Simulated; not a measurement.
# Stack of 1T-NiCl2 under WSi2P4, upper layer turned by 180° in a perpendicular field, part 2 of 4

Wanted: the out-of-plane response of the stack of 1T-NiCl2 under WSi2P4, upper layer turned by 180°. A positive field points along +c.

Plane-wave DFT, PBE+U-D3(BJ), built-in PAW.

So far. Step 2 (Relaxation): The lattice constant a goes from 3.490 to 3.429 Å.

### Step 3. Atoms held, field 0

A sawtooth potential applies the field, turning back in the middle of the vacuum. With the dipole correction the typed value is the field outside the slab. The induced dipole is small, so the SCF threshold is tight.

The cell differs from the one that the last finished run ended in (c 57.990 → 33.771 Å).

Input file input.yaml:

```yaml
crystal:
  lattice:
    - [3.4290423095, 0.0, 0.0]
    - [-1.7145211547, 2.9696377507, 0.0]
    - [0.0, 0.0, 33.7710191054]
  atoms:
    - { symbol: Cl, position: [0.6666666667, 0.3333333333, 0.2665006932], spin: 0.17 }
    - { symbol: Ni, position: [0.0, 0.0, 0.3064472493], spin: 1.56 }
    - { symbol: Cl, position: [0.3333333333, 0.6666666667, 0.3463916985], spin: 0.17 }
    - { symbol: P, position: [0.3333333333, 0.6666666667, 0.4547429596] }
    - { symbol: Si, position: [0.0, 0.0, 0.4854102655] }
    - { symbol: P, position: [0.0, 0.0, 0.5516833168] }
    - { symbol: W, position: [0.3333333333, 0.6666666667, 0.5940939694] }
    - { symbol: P, position: [0.0, 0.0, 0.6364930065] }
    - { symbol: Si, position: [0.0, 0.0, 0.7027739339] }
    - { symbol: P, position: [0.3333333333, 0.6666666667, 0.7334993068] }
magnetization:
  spin_polarized: true
kpoints:
  mp_grid: { grid: [18, 18, 1] }
  band_path:
    path: [[0, 0, 0], [0.5, 0, 0], [0.33333333, 0.33333333, 0], [0, 0, 0]]
    npoints: 16
hamiltonian:
  xc: pbe
  dispersion: d3bj
  hubbard: { sites: [{ species: Ni, l: d, u_eff: 3.0 }] }
scf:
  occupations: { method: fermi_dirac, width: 0.05 }
  convergence: { dr2_threshold: 1.0e-10 }
efield:
  axis: 3
  dipole_correction: true
  ramp_position: 0.97
  ramp_width: 0.06
  amplitude: 0
output:
  dos: { projected: true, e_range: [-6, 5] }
  bader: true
  write_potential: true
  write_density: true
  volumetric_format: npy
  elf: true
```

On the command line:

```console
$ dft run input.yaml --threads 4 --pin off --max-ram 12288MiB --backend cpu --events-out ev --progress --plain --runs-dir out
```

Numbers of over 12 decimals in the logs are rounded to 6 here.

The log of the run:

```text
[...]
Crystal: 10 atoms, lattice volume = 343.891 Å³
Basis set: ecut = 420 eV, 6665 PW (Γ)
Bands: 48, of which v1, the nominal top of the filled ones, is band 37 counted from 1 (36 counted from 0)
Symmetry: 6 space group operations
k-points: 37 of 324 (time reversal used)
[...]
Starting moments: Σ|m| = 1.9 μB on 3 of 10 sites
[...]
SCF iter   1: F=—  HF=-22684.393164 eV  |F-HF|=—  |Δ(HF+E_count)|=         —  Δρ=4.21e-2 (↑2.07e-2 ↓4.21e-2)  dr2=1.61e1  dr2_m=6.04e-1  M=1.624 μB ∫|m|=1.647 μB  β_m=0.30  ethr=3.10e-3  p=0.000 e·Å  D=2.38e-6 V/Å  ΔV_dip=-0.00 eV  dr2_dipole=3.53e0  V_vac-E_F(+/−)=7.34/7.34 eV  ⟨swp⟩=11.8  Hψ=20293  notcnv=0  defer=16
efield: sawtooth ramp at fractional position 0.9700 (set: `efield.ramp_position`, or a place that a band, a saddle search or an elastic batch's reference lends), width 0.0600; the density the first Hamiltonian is built on has a dipole p = 0.000 e·Å; the dipole correction subtracts the counter field D = 2.38e-6 V/Å, which shifts the + side's vacuum level by -0.00 eV against the − side's; the planar-averaged density in the ramp window peaks in size at 5.3e-6 e/Å³
[...]
SCF iter   2: F=—  HF=-22684.112043 eV  |F-HF|=—  |Δ(HF+E_count)|=   2.81e-1  Δρ=2.79e-2 (↑1.18e-2 ↓2.79e-2)  dr2=3.93e0  dr2_m=4.69e-1  M=2.001 μB ∫|m|=2.039 μB  β_m=1.00  ethr=3.10e-3  p=0.000 e·Å  D=3.04e-6 V/Å  ΔV_dip=-0.00 eV  dr2_dipole=3.77e-4  V_vac-E_F(+/−)=6.46/6.46 eV  ⟨swp⟩=2.4  Hψ=7449  notcnv=0  defer=184  κ⁻¹=1.0e0(r=1)
[...]
SCF iter   6: F=—  HF=-22684.113776 eV  |F-HF|=—  |Δ(HF+E_count)|=   7.47e-2  Δρ=2.41e-3 (↑1.81e-3 ↓2.41e-3)  dr2=5.72e-2  dr2_m=1.68e-3  M=2.000 μB ∫|m|=2.068 μB  β_m=0.65  ethr=1.04e-4  p=0.024 e·Å  D=1.26e-2 V/Å  ΔV_dip=-0.43 eV  dr2_dipole=1.43e-3  V_vac-E_F(+/−)=5.21/5.64 eV  ⟨swp⟩=1.7  Hψ=3933  notcnv=0  defer=243
density mixer auto → msr1: gapped (density of states about μ 0.23 of a free-electron gas's, 22 screened modes)
SCF iter   7: F=—  HF=-22684.225740 eV  |F-HF|=—  |Δ(HF+E_count)|=   1.12e-1  Δρ=3.77e-3 (↑2.52e-3 ↓3.77e-3)  dr2=9.25e-2  dr2_m=2.08e-3  M=1.991 μB ∫|m|=2.058 μB  β_m=0.54  ethr=7.74e-5  p=0.007 e·Å  D=3.44e-3 V/Å  ΔV_dip=-0.12 eV  dr2_dipole=2.48e-3  V_vac-E_F(+/−)=5.32/5.44 eV  ⟨swp⟩=2.3  Hψ=6496  notcnv=0  defer=245
[...]
SCF iter  20: F=-22684.215119 eV  HF=-22684.215119 eV  |F-HF|=2.91e-11  |Δ(HF+E_count)|=  4.73e-11  Δρ=4.10e-8 (↑2.76e-8 ↓4.10e-8)  dr2=1.19e-11  dr2_m=7.98e-13  M=1.997 μB ∫|m|=2.059 μB  ethr=1.00e-12  p=0.003 e·Å  D=1.84e-3 V/Å  ΔV_dip=-0.06 eV  dr2_dipole=2.27e-12  V_vac-E_F(+/−)=5.17/5.23 eV  ⟨swp⟩=13.8  Hψ=17247  notcnv=0
SCF 1 converged in 20 iterations: F = -22684.215119 eV  dr2 = 1.19e-11
[...]
NSCF: frozen V_eff on 49 k-points
efield: sawtooth ramp at fractional position 0.9700 (kept from the solve that this one continues, or follows in the run), width 0.0600; the density the first Hamiltonian is built on has a dipole p = 0.003 e·Å; the dipole correction subtracts the counter field D = 1.84e-3 V/Å, which shifts the + side's vacuum level by -0.06 eV against the − side's; the planar-averaged density in the ramp window peaks in size at 1.3e-5 e/Å³
SCF converged after 20 iterations
Magnetization: 1.9971 μB (37.9985 up, 36.0015 down)
Absolute magnetization: 2.0580 μB (∫|ρ↑−ρ↓|, with the PAW one-centre terms)
[...]
Per-site moments (μB) at R_I (Å): [(0.170593, 0.988223), (1.563520, 0.988207), (0.169643, 0.988207), (0.0011123, 0.921644), (0.000269158, 0.921644), (0.000203321, 0.923220), (0.000309073, 1.007857), (2.8100414373450678e-5, 0.923329), (2.03122720030423e-6, 0.922020), (1.5212020088925665e-5, 0.922020)]
Free energy (F): -22684.215119 eV
[...]
Internal energy: -22684.213601 eV  (E = F + TS)
E sigma→0 (E₀):  -22684.214360 eV
Entropy (-TS):   -0.001518 eV (-0.152 meV/atom)
Fermi energy:    2.162280 eV
Dipole field:    D = 0.001838 V/Å  (p = 0.003493 e·Å, saw-weighted, corrected)
Work function:   Φ+ = 5.1705 eV   Φ− = 5.2325 eV
Levels:          The Fermi level and band energies are counted from a zero that moves with the ramp; work functions are not
[...]
--- Band table (eV; the first three rows and the last of 74) ---
  k-point 0 ↑: bands = [... 33 lower, 1.2081, 1.2081, 1.2943, 1.2943, 1.7818, 4.7929, 4.7929, 5.0573, ... 7 higher]
  k-point 1 ↑: bands = [... 33 lower, 0.8377, 1.1132, 1.1411, 1.2074, 1.7994, 4.6924, 4.8945, 4.9082, ... 7 higher]
  k-point 2 ↑: bands = [... 33 lower, 0.3938, 0.8714, 0.9849, 1.0771, 1.7571, 4.4684, 4.5624, 5.1176, ... 7 higher]
  k-point 36 ↓: bands = [... 33 lower, 0.3387, 1.0610, 2.0743, 2.5482, 2.5585, 2.9884, 3.5956, 3.7406, ... 7 higher]
Occupation matrices written to <dir>
--- Bader charges: 10 sites ---
  site symbol  charge [e]  shift [e]    m [muB]
     0     Cl     -0.5150     0.0004     0.2163
     1     Ni      1.0275     0.0007     1.5631
     2     Cl     -0.5217     0.0004     0.2135
     3      P     -1.4308     0.0201     0.0025
     4     Si      1.9431     0.0275     0.0006
     5      P     -1.0228     0.0096     0.0005
     6      W      1.0395     0.0044     0.0005
     7      P     -1.0233     0.0096     0.0001
     8     Si      1.9413     0.0275     0.0000
     9      P     -1.4378     0.0202     0.0000
  estimated error of the sums over rays = 6.5e-4 e
```

Run time: 1.9 min. Hardware: 4 threads of Arm Neoverse V2, shared host; peak memory 1.8 GiB; 7.4 min of CPU time.

This step gave:

- energy at zero smearing: -22684.2144 eV
- dipole along the normal: 0.003493 e·Å
- gap along the path: 0.3099 eV
- step between the vacuum levels: -0.06205 eV
- ionisation energy, upper face: 5.258 eV
- electron affinity, upper face: 4.948 eV
- ionisation energy, lower face: 5.320 eV
- gap, the smaller of path and mesh: 0.3099 eV

Running mean over a fixed 2.7 Å (it still follows the layers) of the planar mean; the ramp of the sawtooth is left out. Electron's electrostatic potential energy less the Fermi level against z:

z (Å), electron's electrostatic potential energy less the Fermi level (eV) and a bar from the least value:
```
        4        5.2 ##############################
        5        5.2 ##############################
        6        5.2 ##############################
        7        4.7 #############################
        8        0.7 #####################
        9       -4.0 ############
       10       -7.4 ######
       11       -7.0 #######
       12       -2.4 ################
       13        1.7 #######################
       14        1.1 ######################
       15       -5.0 ###########
       16       -8.4 ####
       17       -5.6 #########
       18       -4.8 ###########
       19       -8.8 ###
       20      -10.6 
       21       -9.4 ##
       22       -4.8 ###########
       23       -5.5 ##########
       24       -8.2 ####
       25       -5.7 #########
       26        0.5 #####################
       27        4.7 #############################
       28        5.1 ##############################
       29        5.2 ##############################
       30        5.2 ##############################
```

The density of states has structure finer than the step of the table below, so its rows give means over 0.25 eV, whole bins alone (the curve runs from -6 to 2.22 eV). Peaks (eV: height): total -5.860: 11.9, -4.810: 15.5, -3.490: 11.4, -3.270: 12.6, -2.580: 10.5, -2.420: 11.9, 1.880: 10.8; up -4.810: 9.66, -4.680: 7.11, -2.970: 6.50, -2.640: 6.64, -2.580: 6.67, -2.420: 8.46, -2.090: 6.58; down -5.860: 8.76, -4.350: 6.75, -3.490: 8.26, -3.270: 9.46, -3.080: 6.67, 0.290: 9.43, 0.480: 8.81.

Density of states against energy, zero at the Fermi level of the run, which the smearing sets inside the gap; means over each step; values in states/eV a cell:

| energy (eV) | total | up | down |
| --- | --- | --- | --- |
| -5.75 | 6.50 | 3.13 | 3.37 |
| -5.50 | 6.57 | 3.65 | 2.92 |
| -5.25 | 7.05 | 4.01 | 3.04 |
| -5.00 | 6.06 | 2.68 | 3.38 |
| -4.75 | 9.42 | 5.88 | 3.54 |
| -4.50 | 8.46 | 4.12 | 4.34 |
| -4.25 | 7.97 | 3.21 | 4.76 |
| -4.00 | 8.42 | 3.74 | 4.69 |
| -3.75 | 8.71 | 4.13 | 4.59 |
| -3.50 | 9.41 | 3.14 | 6.27 |
| -3.25 | 8.93 | 3.12 | 5.81 |
| -3.00 | 8.10 | 3.48 | 4.63 |
| -2.75 | 8.29 | 4.21 | 4.08 |
| -2.50 | 9.85 | 6.18 | 3.67 |
| -2.25 | 6.76 | 4.48 | 2.27 |
| -2.00 | 7.99 | 4.57 | 3.42 |
| -1.75 | 6.68 | 3.44 | 3.24 |
| -1.50 | 4.92 | 2.52 | 2.40 |
| -1.25 | 3.08 | 1.56 | 1.53 |
| -1.00 | 4.15 | 2.09 | 2.07 |
| -0.75 | 2.13 | 1.06 | 1.06 |
| -0.50 | 1.57 | 0.787 | 0.779 |
| -0.25 | 0.546 | 0.275 | 0.271 |
| 0.00 | 0.0160 | 0.00805 | 0.00799 |
| 0.25 | 2.99 | 0 | 2.99 |
| 0.50 | 4.82 | 0 | 4.82 |
| 0.75 | 0.0325 | 0.0164 | 0.0161 |
| 1.00 | 0.601 | 0.301 | 0.300 |
| 1.25 | 1.50 | 0.753 | 0.749 |
| 1.50 | 3.58 | 1.79 | 1.78 |
| 1.75 | 5.63 | 2.82 | 2.81 |
| 2.00 | 5.69 | 2.83 | 2.85 |

Projected DOS per atom over height of the atomic layer and energy from the Fermi level. Layers: Cl Ni Cl P Si P W P Si P from below.

Values in states/eV, 22 rows by 10 columns, each cell a mean:
```
0.00 0.00 0.00 0.52 0.59 0.42 2.40 0.44 0.60 0.54
0.00 0.00 0.00 0.47 0.54 0.25 1.36 0.25 0.54 0.47
0.00 0.00 0.00 0.13 0.19 0.09 0.65 0.09 0.19 0.13
0.00 0.00 0.00 0.01 0.01 0.01 0.24 0.01 0.01 0.01
0.49 2.94 0.49 0.00 0.00 0.00 0.00 0.00 0.00 0.00
0.15 1.07 0.15 0.00 0.00 0.00 0.00 0.00 0.00 0.00
0.00 0.00 0.00 0.04 0.02 0.04 0.42 0.04 0.02 0.04
0.00 0.00 0.00 0.09 0.04 0.14 1.10 0.14 0.04 0.08
0.00 0.00 0.00 0.32 0.12 0.51 1.79 0.51 0.12 0.32
0.01 0.01 0.02 0.72 0.17 0.54 0.59 0.53 0.17 0.67
0.06 0.04 0.11 1.48 0.32 0.88 1.31 0.88 0.30 1.38
0.69 0.31 0.71 0.87 0.27 0.85 1.22 0.85 0.27 1.02
1.13 0.56 1.11 0.99 0.42 0.94 1.27 0.96 0.43 1.11
1.11 0.67 1.00 0.88 0.46 0.73 0.83 0.75 0.46 0.92
1.50 1.85 1.35 0.64 0.43 0.56 0.72 0.55 0.42 0.61
1.37 2.78 1.33 0.61 0.47 0.53 0.77 0.52 0.47 0.57
1.69 2.02 1.72 0.42 0.36 0.32 0.50 0.31 0.35 0.40
1.44 2.17 1.49 0.41 0.33 0.39 0.60 0.39 0.33 0.39
0.85 2.99 0.85 0.44 0.47 0.84 0.89 0.85 0.47 0.43
0.58 2.05 0.59 0.34 0.39 0.77 0.53 0.78 0.39 0.34
0.46 1.17 0.46 0.60 0.60 0.75 0.59 0.75 0.60 0.59
1.41 1.21 1.43 0.18 0.18 0.28 0.26 0.27 0.18 0.17
```
Columns: height of the atomic layer (Å) from 9 to 24.8 (not evenly spaced); rows upwards: energy from the Fermi level (eV) from -5.96 to 2.14.

Projected DOS per atom, spin up over height of the atomic layer and energy from the Fermi level. Layers: Cl Ni Cl P Si P W P Si P from below.

Ten even steps from '0' (0.00 states/eV) to '9' (2.33 states/eV), each cell a mean:
```
0001105011
0001102011
0000001000
0000000000
0000000000
0000000000
0000000000
0000002000
0000013100
0001011101
0003012102
2121012102
4242022202
2012011101
2021011101
2121011101
3330001000
2320001000
1910111110
0500011100
1401111111
2320000000
```
Columns: height of the atomic layer (Å) from 9 to 24.8 (not evenly spaced); rows upwards: energy from the Fermi level (eV) from -5.96 to 2.14.

Projected DOS per atom, spin down over height of the atomic layer and energy from the Fermi level. Layers: Cl Ni Cl P Si P W P Si P from below.

Ten even steps from '_' (0.00 states/eV) to '@' (2.94 states/eV), each cell a mean:
```
____________==__..__
____________::______
____________..______
____________________
..@@..______________
__--________________
____________________
____________..______
____________--______
______..__________..
______::__..::..__::
______..__..::..__..
______..__..::..__..
........__......__..
--++::..____..____..
::%%::..____..______
--==--______________
--==--______..______
..::..____......____
..::..____..__..____
______......__....__
::..::______________
```
Columns: height of the atomic layer (Å) from 9 to 24.8 (not evenly spaced); rows upwards: energy from the Fermi level (eV) from -5.96 to 2.14.

Deep bands are left out, so band numbers here count from the lowest band kept and differ from the log's. Electronic bands along the path, in eV, zero at the Fermi level of the run, which the smearing sets inside the gap; # counts the bands kept:

| point | up #22 | up #23 | up #24 | up #25 | down #22 | down #23 | down #24 | down #25 |
| --- | --- | --- | --- | --- | --- | --- | --- | --- |
| Γ | -0.87 | -0.87 | -0.38 | 2.63 | -0.38 | 0.54 | 0.54 | 2.63 |
| halfway | -1.86 | -1.50 | -0.94 | 1.66 | -0.94 | 0.24 | 0.49 | 1.67 |
| M | -1.87 | -1.53 | -0.88 | 1.27 | -0.88 | 0.51 | 0.60 | 1.27 |
| halfway | -1.92 | -1.43 | -0.62 | 1.31 | -0.62 | 0.34 | 0.56 | 1.31 |
| K | -1.80 | -1.09 | -0.09 | 0.83 | -0.09 | 0.39 | 0.40 | 0.83 |
| halfway | -1.97 | -1.48 | -1.00 | 1.82 | -1.00 | 0.29 | 0.40 | 1.82 |
| Γ | -0.87 | -0.87 | -0.38 | 2.63 | -0.38 | 0.54 | 0.54 | 2.63 |

Spin density in the ca plane at fractional y = 1.000, with atoms of Ni and Si and P within 0.2 Å of it.

Ten even steps from '0' (0.0 e/Å³) to '9' (4.0 e/Å³), each cell a mean:
```
00000000000015500000000000000000000000000000
00000000000000000000000000000000000000000000
00000000000000000000000000000000000000000000
00000000000000000000000000000000000000000000
00000000000000000000000000000000000000000000
00000000000000000000000000000000000000000000
00000000000000000000000000000000000000000000
00000000000002100000000000000000000000000000
00000000000019800000000000000000000000000000
```
Columns run along c (16.0 Å, from fractional 0.16 to 0.64 of the cell), rows up along a (3.4 Å). Atoms in or near the plane, at fractional coordinates: Ni at (0.31, 0.00), Si at (0.49, 0.00), P at (0.55, 0.00), P at (0.64, 0.00).

Valence density in the ca plane at fractional y = 1.000, with atoms of Ni and Si and P within 0.2 Å of it. It is the smooth field of the valence electrons, not physical close to the nuclei.

Ten even steps from '0' (0.00 e/Å³) to '9' (0.81 e/Å³), each cell a mean:
```
51000000001243125797358534773597641243100000
31100000001345444456797534688754444553210000
33210000012355432123455444455321123454310000
45421000013444211001223465332110012344321000
46521000013443210001123576322100012344421000
44320000012444321112334454443211113444321000
32110000012355432235676434577543234554210000
31000000001244335577688534786776543443100000
61000000001232126896127534751499731133100000
```
Columns run along c (16.0 Å, from fractional 0.34 to 0.81 of the cell), rows up along a (3.4 Å). Atoms in or near the plane, at fractional coordinates: Si at (0.49, 0.00), P at (0.55, 0.00), P at (0.64, 0.00), Si at (0.70, 0.00).

ELF in the ca plane at fractional y = 1.000, with atoms of Ni and Si and P within 0.2 Å of it. It is the smooth field of the valence electrons, not physical close to the nuclei.

Ten even steps from '0' (0.00) to '9' (0.93), each cell a mean:
```
00000000001135531100000000134333899402652463
00000000122112211221000012357755688778852478
00000013566411114665200135678875435688632257
00000135788631147887410267777753101344212223
00000146788731147887510268776653100122112212
00000125677521136776300156777774223466422235
00000002344211112443100023568875566788742368
00000000011123321110000001246534798635753476
00000000001246642100000000133244899400442451
```
Columns run along c (16.0 Å, from fractional 0.16 to 0.64 of the cell), rows up along a (3.4 Å). Atoms in or near the plane, at fractional coordinates: Ni at (0.31, 0.00), Si at (0.49, 0.00), P at (0.55, 0.00), P at (0.64, 0.00).

The gap is 0.31 eV, with the valence edge 5.26 eV and the conduction edge 4.95 eV under the upper vacuum level. Spin-orbit coupling, left out in this run, matters for the bands of elements this heavy.

### Step 4. Atoms held, field 0.1 V/Å

Edit input.yaml of step 3 so:

```diff
@@ -33,8 +33,6 @@
   dipole_correction: true
-  ramp_position: 0.97
-  ramp_width: 0.06
-  amplitude: 0
+  ramp_position: 0.9636
+  ramp_width: 0.0743
+  amplitude: 0.1
 output:
-  dos: { projected: true, e_range: [-6, 5] }
-  bader: true
   write_potential: true
@@ -42,2 +40 @@
   volumetric_format: npy
-  elf: true
```

The log of the run:

```text
[...]
Crystal: 10 atoms, lattice volume = 343.891 Å³
Basis set: ecut = 420 eV, 6665 PW (Γ)
Bands: 48, of which v1, the nominal top of the filled ones, is band 37 counted from 1 (36 counted from 0)
Symmetry: 6 space group operations
k-points: 37 of 324 (time reversal used)
[...]
Starting moments: Σ|m| = 1.9 μB on 3 of 10 sites
[...]
k-point 1 ↑: bands = [... 33 lower, 0.8802, 1.1504, 1.1820, 1.2539, 1.8378, 4.7302, 4.9317, 4.9482, ... 7 higher]
  k-point 2 ↑: bands = [... 33 lower, 0.4299, 0.9096, 1.0299, 1.1166, 1.7949, 4.5074, 4.6029, 5.1528, ... 7 higher]
  k-point 36 ↓: bands = [... 33 lower, 0.3818, 1.1021, 2.1090, 2.5024, 2.5119, 3.0228, 3.6353, 3.7791, ... 7 higher]
Occupation matrices written to <dir>
[key lines of the parts left out:]
SCF converged after 22 iterations
Magnetization: 1.9938 μB (37.9969 up, 36.0031 down)
Free energy (F): -22684.220123 eV
Fermi energy:    2.153661 eV
Dipole field:    D = 0.050982 V/Å  (p = 0.096890 e·Å, saw-weighted, corrected)
```

Run time: 91 s. Hardware: 4 threads; peak memory 1.8 GiB.

The dipole is 0.0969 e·Å, 0.0934 e·Å from its value without field, and the gap 0.229 eV.

### Step 5. Atoms held, field -0.1 V/Å

Edit input.yaml of step 4 so:

```diff
@@ -35,3 +35,3 @@
   ramp_width: 0.0743
-  amplitude: 0.1
+  amplitude: -0.1
 output:
```

The log of the run:

```text
[...]
Crystal: 10 atoms, lattice volume = 343.891 Å³
Basis set: ecut = 420 eV, 6665 PW (Γ)
Bands: 48, of which v1, the nominal top of the filled ones, is band 37 counted from 1 (36 counted from 0)
Symmetry: 6 space group operations
k-points: 37 of 324 (time reversal used)
[...]
Starting moments: Σ|m| = 1.9 μB on 3 of 10 sites
[...]
k-point 1 ↑: bands = [... 33 lower, 0.7828, 1.0535, 1.0851, 1.1534, 1.7455, 4.6365, 4.8395, 4.8533, ... 7 higher]
  k-point 2 ↑: bands = [... 33 lower, 0.3403, 0.8122, 0.9305, 1.0215, 1.7035, 4.4084, 4.5102, 5.0606, ... 7 higher]
  k-point 36 ↓: bands = [... 33 lower, 0.2806, 1.0061, 2.0218, 2.6185, 2.6296, 2.9363, 3.5396, 3.6854, ... 7 higher]
Occupation matrices written to <dir>
[key lines of the parts left out:]
SCF converged after 21 iterations
Magnetization: 1.9991 μB (37.9996 up, 36.0004 down)
Free energy (F): -22684.219343 eV
Fermi energy:    2.173268 eV
Dipole field:    D = -0.046042 V/Å  (p = -0.087500 e·Å, saw-weighted, corrected)
```

It took 92 s on 4 threads; peak memory 1.8 GiB; 6 min of CPU time.

The dipole is -0.0875 e·Å, -0.0910 e·Å from its value without field, and the gap 0.433 eV.

(Continued in part 3 of 4.)

[Logs are printed without paths, hosts, clocks, repeated set-up lines and the standing remarks that a program may print on its own settings, such as how far it seeks lower states.]

[Hosts, paths, dates, database ids (printed as entryN), source tags and the programs' standing remarks are cut or masked in the printed files.]

[Maps of the electrostatic potential energy from the program leave out the sawtooth potential of an applied field or a dipole correction, so their vacuum need not be flat; planar profiles and work functions include it.]
